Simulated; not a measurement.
# SiC/TaN: a contact from a semiconductor to a metal, part 4 of 5

Wanted: barrier heights, local density of states and T(E) for SiC/TaN. The semiconductor is SiC zinc blende(111), undoped, with its far face capped by hydrogen, and the metal is TaN rock salt(111), in direct contact. After relaxation the nearest pair at the metal is Ta–Si at 3.00 Å, at a slant. The common net has a side of 3.097 Å, which strains the semiconductor by +0.0 % and the metal by -0.9 %, against typed lattice constants near PBE's. The first steps treat the bulk crystals alone.

PBE DFT, plane waves, PAW files (the session's first sound run).

So far. Step 4 (Relaxing the interfaces): The largest force component on a free atom ends at 0.020 eV/Å. At one or more of this run's solves the program warned of density in the dipole ramp over its bound, where dipole, forces and levels can be off. Step 5 (The contact's transmission, atomic planes in the …): The semiconductor's channels close between -0.65 and +0.80 eV. In the worse lead the potential repeats within 12 meV, which the program lets pass.

### Step 6. The contact's transmission, atomic planes in the barrier 10, gap between the electrodes 15.12 Å

Level of this step: PBE DFT, plane waves, PAW files; ballistic transmission by layer matching between semi-infinite leads.

System of this step: SiC/TaN. The cell holds 50 atoms: 15 C, 15 Si, 10 Ta, 9 N and 1 H. Cell: a = 3.097 Å, b = 3.097 Å, c = 90.676 Å, α = 90.0°, β = 90.0°, γ = 120.0°. Regions: left electrode, 20 atoms (10 C and 10 Si); barrier, 10 atoms (5 C and 5 Si); right electrode, 19 atoms (10 Ta and 9 N). Vacuum lies along c.

More semiconductor under the metal, by copies of a relaxed pair of planes.

File input.yaml:

```yaml
crystal:
  lattice:
    - [3.097, 0.0, 0.0]
    - [-1.5485, 2.6820806755, 0.0]
    - [0.0, 0.0, 90.6760252179]
  atoms:
    - { symbol: C, position: [0.66666667, 0.33333333, 0.1665269289] }
    - { symbol: Si, position: [0.0, 0.0, 0.1734980034] }
    - { symbol: C, position: [0.0, 0.0, 0.1944138198] }
    - { symbol: Si, position: [0.33333333, 0.66666667, 0.2013848944] }
    - { symbol: C, position: [0.33333333, 0.66666667, 0.2223007108] }
    - { symbol: Si, position: [0.66666667, 0.33333333, 0.2292717854] }
    - { symbol: C, position: [0.66666667, 0.33333333, 0.2501876018] }
    - { symbol: Si, position: [0.0, 0.0, 0.2571586764] }
    - { symbol: C, position: [0.0, 0.0, 0.2780744928] }
    - { symbol: Si, position: [0.33333333, 0.66666667, 0.2850455674] }
    - { symbol: C, position: [0.33333333, 0.66666667, 0.3059613838] }
    - { symbol: Si, position: [0.66666667, 0.33333333, 0.3129324584] }
    - { symbol: C, position: [0.66666667, 0.33333333, 0.3338482748] }
    - { symbol: Si, position: [0.0, 0.0, 0.3408193494] }
    - { symbol: C, position: [0.0, 0.0, 0.3617351658] }
    - { symbol: Si, position: [0.33333333, 0.66666667, 0.3687062404] }
    - { symbol: C, position: [0.33333333, 0.66666667, 0.3896220568] }
    - { symbol: Si, position: [0.66666667, 0.33333333, 0.3965931314] }
    - { symbol: C, position: [0.66666667, 0.33333333, 0.4175049727] }
    - { symbol: Si, position: [0.0, 0.0, 0.424475052] }
    - { symbol: C, position: [0.0, 0.0, 0.4453931309] }
    - { symbol: Si, position: [0.33333333, 0.66666667, 0.452360808] }
    - { symbol: C, position: [0.33333333, 0.66666667, 0.473289893] }
    - { symbol: Si, position: [0.66666667, 0.33333333, 0.4802231456] }
    - { symbol: C, position: [0.66666667, 0.33333333, 0.5012020393] }
    - { symbol: Si, position: [0.0, 0.0, 0.5081352919] }
    - { symbol: C, position: [0.0, 0.0, 0.5291141856] }
    - { symbol: Si, position: [0.33333333, 0.66666667, 0.5360474383] }
    - { symbol: C, position: [0.33333333, 0.66666667, 0.5570263319] }
    - { symbol: Si, position: [0.66666667, 0.33333333, 0.5646672927] }
    - { symbol: Ta, position: [0.0, 0.0, 0.5912369297] }
    - { symbol: "N", position: [0.33333333, 0.66666667, 0.6044777657] }
    - { symbol: Ta, position: [0.66666667, 0.33333333, 0.6181738551] }
    - { symbol: "N", position: [0.0, 0.0, 0.6323882499] }
    - { symbol: Ta, position: [0.33333333, 0.66666667, 0.6466026447] }
    - { symbol: "N", position: [0.66666667, 0.33333333, 0.6608170395] }
    - { symbol: Ta, position: [0.0, 0.0, 0.6750314343] }
    - { symbol: "N", position: [0.33333333, 0.66666667, 0.6892458291] }
    - { symbol: Ta, position: [0.66666667, 0.33333333, 0.7034602239] }
    - { symbol: "N", position: [0.0, 0.0, 0.7176746187] }
    - { symbol: Ta, position: [0.33333333, 0.66666667, 0.7318890135] }
    - { symbol: "N", position: [0.66666667, 0.33333333, 0.7461034083] }
    - { symbol: Ta, position: [0.0, 0.0, 0.7603178031] }
    - { symbol: "N", position: [0.33333333, 0.66666667, 0.7745321979] }
    - { symbol: Ta, position: [0.66666667, 0.33333333, 0.7887465927] }
    - { symbol: "N", position: [0.0, 0.0, 0.8029609875] }
    - { symbol: Ta, position: [0.33333333, 0.66666667, 0.8171753823] }
    - { symbol: "N", position: [0.66666667, 0.33333333, 0.8313897771] }
    - { symbol: Ta, position: [0.0, 0.0, 0.8456041719] }
    - { symbol: H, position: [0.66666667, 0.33333333, 0.1543958281] }
kpoints:
  mp_grid: { grid: [12, 12, 1] }
scf:
  occupations: { method: fermi_dirac, width: 0.1 }
  max_iter: 150
hamiltonian:
  xc: pbe
efield:
  axis: 3
  dipole_correction: true
output:
  transmission:
    kmesh: [18, 18]
    e_range: [-2.5, 2.5]
    de: 0.05
    leads: [[8, 10], [39, 41]]
  dos: { projected: true, e_range: [-6, 5], de: 0.05 }
  write_potential: true
  write_density: true
  volumetric_format: npy
```

The run is started by

```
dft run input.yaml --threads 4 --pin off --max-ram 12288MiB --backend cpu --events-out ev --progress --plain --runs-dir out
```

Numbers of over 12 decimals in the logs are rounded to 6 here.

Output:

```text
[...]
Crystal: 50 atoms, lattice volume = 753.192 Å³
Basis set: ecut = 420 eV, 14667 PW (Γ)
Bands: 198, of which v1, the nominal top of the filled ones, is band 148 counted from 1 (147 counted from 0)
Symmetry: 6 space group operations
[...]
k-points: 19 of 144 (time reversal used)
[...]
SCF iter   1: F=—  HF=-116115.210951 eV  |F-HF|=—  |Δ(HF+E_count)|=         —  Δρ=7.82e-3  dr2=6.46e1  ethr=1.77e-3  p=-0.156 e·Å  D=-3.75e-2 V/Å  ΔV_dip=3.40 eV  dr2_dipole=1.75e1  V_vac-E_F(+/−)=5.79/2.39 eV  ⟨swp⟩=9.3  Hψ=20661  notcnv=0  defer=167
[...]
SCF iter  22: F=-116114.903949 eV  HF=-116114.903949 eV  |F-HF|=2.63e-8  |Δ(HF+E_count)|=  2.04e-10  Δρ=9.45e-7  dr2=3.46e-8  ethr=3.38e-11  p=-0.067 e·Å  D=-1.61e-2 V/Å  ΔV_dip=1.46 eV  dr2_dipole=1.16e-10  V_vac-E_F(+/−)=4.99/3.53 eV  ⟨swp⟩=27.2  Hψ=13989  notcnv=0
SCF 1 converged in 22 iterations: F = -116114.903949 eV  dr2 = 3.46e-8
[...]
transmission: 218 of 2146 steps passed
transmission: 430 of 2146 steps passed
[...]
transmission: 2146 of 2146 steps passed
[...]
SCF converged after 22 iterations
Free energy (F): -116114.903949 eV
[...]
Internal energy: -116114.583804 eV  (E = F + TS)
E sigma→0 (E₀):  -116114.743877 eV
Entropy (-TS):   -0.320145 eV (-6.403 meV/atom)
Fermi energy:    8.889519 eV
Dipole field:    D = -0.016110 V/Å  (p = -0.067056 e·Å, saw-weighted, corrected)
Work function:   Φ+ = 4.9872 eV   Φ− = 3.5264 eV
[...]
--- Band table (eV; the first three rows and the last of 19) ---
  k-point 0: bands = [... 144 lower, 8.1645, 8.1645, 8.1846, 8.2120, 8.2120, 8.2620, 8.2620, 8.5055, ... 46 higher]
  k-point 1: bands = [... 144 lower, 8.0567, 8.1039, 8.1602, 8.1712, 8.1931, 8.2096, 8.2391, 8.4457, ... 46 higher]
  k-point 2: bands = [... 144 lower, 7.9688, 7.9984, 8.1116, 8.2664, 8.3452, 8.4850, 8.6924, 8.7309, ... 46 higher]
  k-point 18: bands = [... 144 lower, 8.4845, 8.5823, 8.6721, 8.9037, 9.1890, 9.2794, 9.2820, 9.6157, ... 46 higher]
--- Transmission ---
  basis      : 73 plane waves across, 58 finite elements along
  points     : 37, standing for a mesh of 18 x 18
[...]
channels       : 0.000000e0 a spin
[...]
slowest decay  : 0.1796 /Å at (0.0000, 0.0000)
[...]
channels       : 1.796296e0 a spin
[...]
slowest decay  : 0.0342 /Å at (0.3333, 0.3333)
  junction   : crystal 0 to crystal 1, 34.06 to 63.92 Å
    transmission   : 0.000000e0 a spin
[...]
```

Wall time 7.3 min (4 threads of Arm Neoverse V1, shared host); peak memory 4.9 GiB.

Numbers from this step:

```
free energy                      : -116114.9039 eV
Fermi energy                     : 8.890 eV
potential step in the lower lead : 2.5 meV
work function, lower face        : 3.526 eV
dipole moment                    : -0.06706 e·Å
dipole field                     : -0.01611 V/Å
```

One spin. Table of transmission, zone mean by energy, zero at the Fermi level:

energy (eV), transmission, zone mean and a bar:
```
   -2.400      0.260 ################
   -2.200      0.378 ########################
   -2.000      0.461 #############################
   -1.900      0.473 ##############################
   -1.800      0.432 ###########################
   -1.600      0.401 #########################
   -1.400      0.316 ####################
   -1.200      0.251 ################
   -1.000      0.165 ##########
   -0.800      0.101 ######
   -0.600      0.000 
   -0.400      0.000 
   -0.200      0.000 
    0.000      0.000 
    0.200      0.000 
    0.400      0.000 
    0.600      0.000 
    0.800      0.000 
    1.000      0.001 
    1.200      0.005 
    1.400      0.022 #
    1.600      0.045 ###
    1.800      0.048 ###
    2.000      0.048 ###
    2.200      0.110 #######
    2.400      0.123 ########
```

One spin. The open channels, zone mean by energy, zero at the Fermi level:

```csv
energy (eV),lower lead,upper lead
-2.400,1.58,0.917
-2.200,1.52,1.01
-2.000,1.35,1.07
-1.800,1.17,1.11
-1.600,0.935,1.28
-1.400,0.657,1.39
-1.200,0.472,1.44
-1.000,0.306,1.56
-0.800,0.157,1.59
-0.600,0,1.74
-0.400,0,1.76
-0.200,0,1.87
0.000,0,1.80
0.200,0,1.78
0.400,0,1.90
0.600,0,2.01
0.800,0.00926,2.21
1.000,0.0648,2.21
1.200,0.120,2.49
1.400,0.139,2.56
1.600,0.176,2.86
1.800,0.306,2.73
2.000,0.306,2.49
2.200,0.343,2.61
2.400,0.472,2.46
```

Projected DOS an atom over height of the atomic layer and energy from the Fermi level. Layers: H C Si C Si C Si C Si C Si C Si C Si C Si C Si C Si C Si C Si C Si C Si C Si Ta N Ta N Ta N Ta N Ta N Ta N Ta N Ta N Ta N Ta; projections on atoms miss part of the total, and the computed bands can run out at the top of the range; a column is the mean of 4 neighbouring layers, the last of those left over.

Values in states/eV, 22 rows by 13 columns, each cell a mean:
```
0.26 0.30 0.31 0.31 0.31 0.31 0.27 0.57 0.61 0.62 0.64 0.60 0.64
0.26 0.36 0.36 0.35 0.35 0.36 0.34 0.55 0.51 0.53 0.50 0.55 0.71
0.16 0.21 0.21 0.22 0.21 0.20 0.20 0.50 0.47 0.43 0.44 0.44 0.50
0.14 0.15 0.13 0.13 0.13 0.13 0.15 0.38 0.69 0.86 0.85 0.72 0.54
0.08 0.14 0.15 0.15 0.15 0.14 0.13 0.28 0.76 0.77 0.78 0.78 0.92
0.04 0.08 0.07 0.07 0.07 0.08 0.08 0.34 0.95 0.97 0.96 1.03 0.85
0.02 0.06 0.06 0.06 0.06 0.06 0.05 0.37 0.92 0.91 0.91 0.91 1.07
0.01 0.03 0.04 0.03 0.03 0.04 0.03 0.32 0.74 0.64 0.64 0.67 0.82
0.00 0.01 0.01 0.01 0.01 0.01 0.01 0.29 0.51 0.51 0.51 0.52 0.62
0.00 0.00 0.00 0.00 0.00 0.00 0.01 0.26 0.37 0.42 0.40 0.42 0.53
0.00 0.00 0.00 0.00 0.00 0.00 0.02 0.43 0.36 0.38 0.39 0.36 0.81
0.09 0.07 0.08 0.08 0.08 0.09 0.11 0.29 0.34 0.34 0.34 0.32 0.85
0.22 0.26 0.27 0.26 0.27 0.27 0.26 0.31 0.27 0.30 0.29 0.27 0.64
0.35 0.45 0.43 0.43 0.43 0.43 0.46 0.51 0.28 0.28 0.28 0.28 0.50
0.46 0.54 0.52 0.52 0.52 0.53 0.48 0.47 0.20 0.21 0.21 0.21 0.32
0.46 0.52 0.53 0.53 0.52 0.53 0.53 0.53 0.17 0.16 0.17 0.21 0.22
0.49 0.53 0.53 0.53 0.54 0.53 0.56 0.45 0.16 0.13 0.12 0.14 0.10
0.43 0.54 0.54 0.55 0.54 0.54 0.54 0.39 0.11 0.08 0.08 0.11 0.06
0.38 0.44 0.43 0.43 0.43 0.42 0.43 0.35 0.09 0.09 0.10 0.07 0.04
0.33 0.36 0.35 0.36 0.35 0.36 0.34 0.31 0.09 0.16 0.15 0.14 0.08
0.36 0.35 0.36 0.36 0.36 0.36 0.38 0.32 0.25 0.32 0.32 0.33 0.30
0.30 0.32 0.33 0.32 0.32 0.32 0.31 0.26 0.48 0.52 0.51 0.51 0.66
```
Columns: height of the atomic layer (Å) from 15.6 to 76.0 (not evenly spaced); rows upwards: energy from the Fermi level (eV) from -6 to 5.

The semiconductor's channels close between -0.70 and +0.75 eV. In the worse lead the potential repeats within 12 meV, which the program lets pass.

### Step 7. T(E) from the semiconductor into the metal, atomic planes in the barrier 14, gap between the electrodes 20.18 Å

System of this step: SiC/TaN. The cell holds 54 atoms: 17 C, 17 Si, 10 Ta, 9 N and 1 H. Cell: a = 3.097 Å, b = 3.097 Å, c = 95.738 Å, α = 90.0°, β = 90.0°, γ = 120.0°. Regions: left electrode, 20 atoms (10 C and 10 Si); barrier, 14 atoms (7 C and 7 Si); right electrode, 19 atoms (10 Ta and 9 N). Vacuum lies along c.

More semiconductor under the metal, by copies of a relaxed pair of planes.

File input.yaml:

```yaml
crystal:
  lattice:
    - [3.097, 0.0, 0.0]
    - [-1.5485, 2.6820806755, 0.0]
    - [0.0, 0.0, 95.7379501848]
  atoms:
    - { symbol: C, position: [0.66666667, 0.33333333, 0.1577221987] }
    - { symbol: Si, position: [0.0, 0.0, 0.1643246937] }
    - { symbol: C, position: [0.0, 0.0, 0.1841346341] }
    - { symbol: Si, position: [0.33333333, 0.66666667, 0.1907371291] }
    - { symbol: C, position: [0.33333333, 0.66666667, 0.2105470696] }
    - { symbol: Si, position: [0.66666667, 0.33333333, 0.2171495646] }
    - { symbol: C, position: [0.66666667, 0.33333333, 0.2369595051] }
    - { symbol: Si, position: [0.0, 0.0, 0.243562] }
    - { symbol: C, position: [0.0, 0.0, 0.2633719405] }
    - { symbol: Si, position: [0.33333333, 0.66666667, 0.2699744355] }
    - { symbol: C, position: [0.33333333, 0.66666667, 0.289784376] }
    - { symbol: Si, position: [0.66666667, 0.33333333, 0.296386871] }
    - { symbol: C, position: [0.66666667, 0.33333333, 0.3161968115] }
    - { symbol: Si, position: [0.0, 0.0, 0.3227993064] }
    - { symbol: C, position: [0.0, 0.0, 0.3426092469] }
    - { symbol: Si, position: [0.33333333, 0.66666667, 0.3492117419] }
    - { symbol: C, position: [0.33333333, 0.66666667, 0.3690216824] }
    - { symbol: Si, position: [0.66666667, 0.33333333, 0.3756241774] }
    - { symbol: C, position: [0.66666667, 0.33333333, 0.395430353] }
    - { symbol: Si, position: [0.0, 0.0, 0.4020319052] }
    - { symbol: C, position: [0.0, 0.0, 0.4218439886] }
    - { symbol: Si, position: [0.33333333, 0.66666667, 0.4284432657] }
    - { symbol: C, position: [0.33333333, 0.66666667, 0.4482657733] }
    - { symbol: Si, position: [0.66666667, 0.33333333, 0.454832446] }
    - { symbol: C, position: [0.66666667, 0.33333333, 0.4747021288] }
    - { symbol: Si, position: [0.0, 0.0, 0.4812688015] }
    - { symbol: C, position: [0.0, 0.0, 0.5011384842] }
    - { symbol: Si, position: [0.33333333, 0.66666667, 0.507705157] }
    - { symbol: C, position: [0.33333333, 0.66666667, 0.5275748397] }
    - { symbol: Si, position: [0.66666667, 0.33333333, 0.5341415125] }
    - { symbol: C, position: [0.66666667, 0.33333333, 0.5540111952] }
    - { symbol: Si, position: [0.0, 0.0, 0.5605778679] }
    - { symbol: C, position: [0.0, 0.0, 0.5804475507] }
    - { symbol: Si, position: [0.33333333, 0.66666667, 0.5876845131] }
    - { symbol: Ta, position: [0.66666667, 0.33333333, 0.6128493413] }
    - { symbol: "N", position: [0.0, 0.0, 0.6253900985] }
    - { symbol: Ta, position: [0.33333333, 0.66666667, 0.6383620385] }
    - { symbol: "N", position: [0.66666667, 0.33333333, 0.6518248797] }
    - { symbol: Ta, position: [0.0, 0.0, 0.6652877209] }
    - { symbol: "N", position: [0.33333333, 0.66666667, 0.6787505621] }
    - { symbol: Ta, position: [0.66666667, 0.33333333, 0.6922134033] }
    - { symbol: "N", position: [0.0, 0.0, 0.7056762445] }
    - { symbol: Ta, position: [0.33333333, 0.66666667, 0.7191390858] }
    - { symbol: "N", position: [0.66666667, 0.33333333, 0.732601927] }
    - { symbol: Ta, position: [0.0, 0.0, 0.7460647682] }
    - { symbol: "N", position: [0.33333333, 0.66666667, 0.7595276094] }
    - { symbol: Ta, position: [0.66666667, 0.33333333, 0.7729904506] }
    - { symbol: "N", position: [0.0, 0.0, 0.7864532918] }
    - { symbol: Ta, position: [0.33333333, 0.66666667, 0.7999161331] }
    - { symbol: "N", position: [0.66666667, 0.33333333, 0.8133789743] }
    - { symbol: Ta, position: [0.0, 0.0, 0.8268418155] }
    - { symbol: "N", position: [0.33333333, 0.66666667, 0.8403046567] }
    - { symbol: Ta, position: [0.66666667, 0.33333333, 0.8537674979] }
    - { symbol: H, position: [0.66666667, 0.33333333, 0.1462325021] }
kpoints:
  mp_grid: { grid: [12, 12, 1] }
scf:
  occupations: { method: fermi_dirac, width: 0.1 }
  max_iter: 150
hamiltonian:
  xc: pbe
efield:
  axis: 3
  dipole_correction: true
output:
  transmission:
    kmesh: [18, 18]
    e_range: [-2.5, 2.5]
    de: 0.05
    leads: [[8, 10], [43, 45]]
  dos: { projected: true, e_range: [-6, 5], de: 0.05 }
  write_potential: true
  write_density: true
  volumetric_format: npy
```

Output:

```text
[...]
Crystal: 54 atoms, lattice volume = 795.238 Å³
Basis set: ecut = 420 eV, 15487 PW (Γ)
Bands: 210, of which v1, the nominal top of the filled ones, is band 156 counted from 1 (155 counted from 0)
Symmetry: 6 space group operations
[...]
k-points: 19 of 144 (time reversal used)
[...]
slowest decay  : 0.1874 /Å at (0.0000, 0.0000)
  crystal 1  : Ta1N1, at the sites [43, 45], period 2.5778 Å, over 21.91 Å; its Hamiltonian steps by up to 15.3 meV
[...]
channels       : 1.777778e0 a spin
[...]
slowest decay  : 0.0330 /Å at (0.3333, 0.3333)
  junction   : crystal 0 to crystal 1, 36.59 to 71.29 Å
    transmission   : 0.000000e0 a spin
[...]
[key lines of the parts left out:]
SCF converged after 22 iterations
Free energy (F): -117889.223765 eV
Fermi energy:    8.976550 eV
Dipole field:    D = -0.015893 V/Å  (p = -0.069846 e·Å, saw-weighted, corrected)
Work function:   Φ+ = 4.9855 eV   Φ− = 3.4639 eV
```

It took 9.2 min on 4 threads; peak memory 5.4 GiB; 36 min of CPU time.

One spin. Table of transmission, zone mean by energy, zero at the Fermi level:

energy (eV), transmission, zone mean and a bar:
```
    -2.50      0.215 ##############
    -2.35      0.270 #################
    -2.25      0.321 #####################
    -2.10      0.417 ###########################
    -1.95      0.465 ##############################
    -1.80      0.375 ########################
    -1.70      0.385 #########################
    -1.55      0.333 #####################
    -1.40      0.330 #####################
    -1.30      0.254 ################
    -1.15      0.216 ##############
    -1.00      0.153 ##########
    -0.90      0.082 #####
    -0.75      0.003 
    -0.60      0.000 
    -0.45      0.000 
    -0.35      0.000 
    -0.20      0.000 
    -0.05      0.000 
     0.00      0.000 
     0.05      0.000 
     0.20      0.000 
     0.35      0.000 
     0.45      0.000 
     0.60      0.000 
     0.75      0.000 
     0.90      0.001 
     1.00      0.001 
     1.15      0.004 
     1.30      0.012 #
     1.40      0.022 #
     1.55      0.037 ##
     1.70      0.038 ##
     1.80      0.050 ###
     1.95      0.050 ###
     2.10      0.077 #####
     2.25      0.113 #######
     2.35      0.121 ########
     2.50      0.127 ########
```

The semiconductor's channels close between -0.75 and +0.65 eV. In the worse lead the potential repeats within 15 meV, which the program lets pass.

### Step 8. The series together

Times are for 4 threads of Arm Neoverse V1, shared host. The runs compared:

```csv
no.,gap between the electrodes (Å),potential step in the lower lead (meV),time,memory (GiB)
1,10.06,3.6,6.2 min,4.4
2,15.12,2.5,7.3 min,4.9
3,20.18,1.7,9.2 min,5.4
```

The runs together. The transmission, zone mean by energy, zero at the Fermi level:

```csv
energy (eV),10.06,15.12,20.18
-2.400,0.268,0.260,0.256
-2.200,0.368,0.378,0.347
-2.000,0.470,0.461,0.453
-1.950,0.484,0.456,0.465
-1.900,0.485,0.473,0.449
-1.850,0.494,0.473,0.434
-1.800,0.469,0.432,0.375
-1.600,0.395,0.401,0.320
-1.400,0.321,0.316,0.330
-1.200,0.252,0.251,0.254
-1.000,0.191,0.165,0.153
-0.800,0.104,0.101,0.0313
-0.600,0,0,0
-0.400,0,0,0
-0.200,0,0,0
0.000,0,0,0
0.200,0,0,0
0.400,0,0,0
0.600,0,0,0
0.800,4.1e-5,6.3e-5,1.6e-4
1.000,9.1e-4,0.00132,0.00121
1.200,0.00370,0.00535,0.00472
1.400,0.0218,0.0216,0.0218
1.600,0.0464,0.0452,0.0466
1.800,0.0434,0.0479,0.0499
2.000,0.0490,0.0479,0.0482
2.200,0.112,0.110,0.110
2.400,0.121,0.123,0.121
```

(Part 4 of 5 ends here.)

[Logs are printed without paths, hosts, clocks, repeated set-up lines and the standing remarks that a program may print on its own settings, such as how far it seeks lower states.]

[Hosts, paths, dates, database ids (printed as entryN), source tags and the programs' standing remarks are cut or masked in the printed files.]
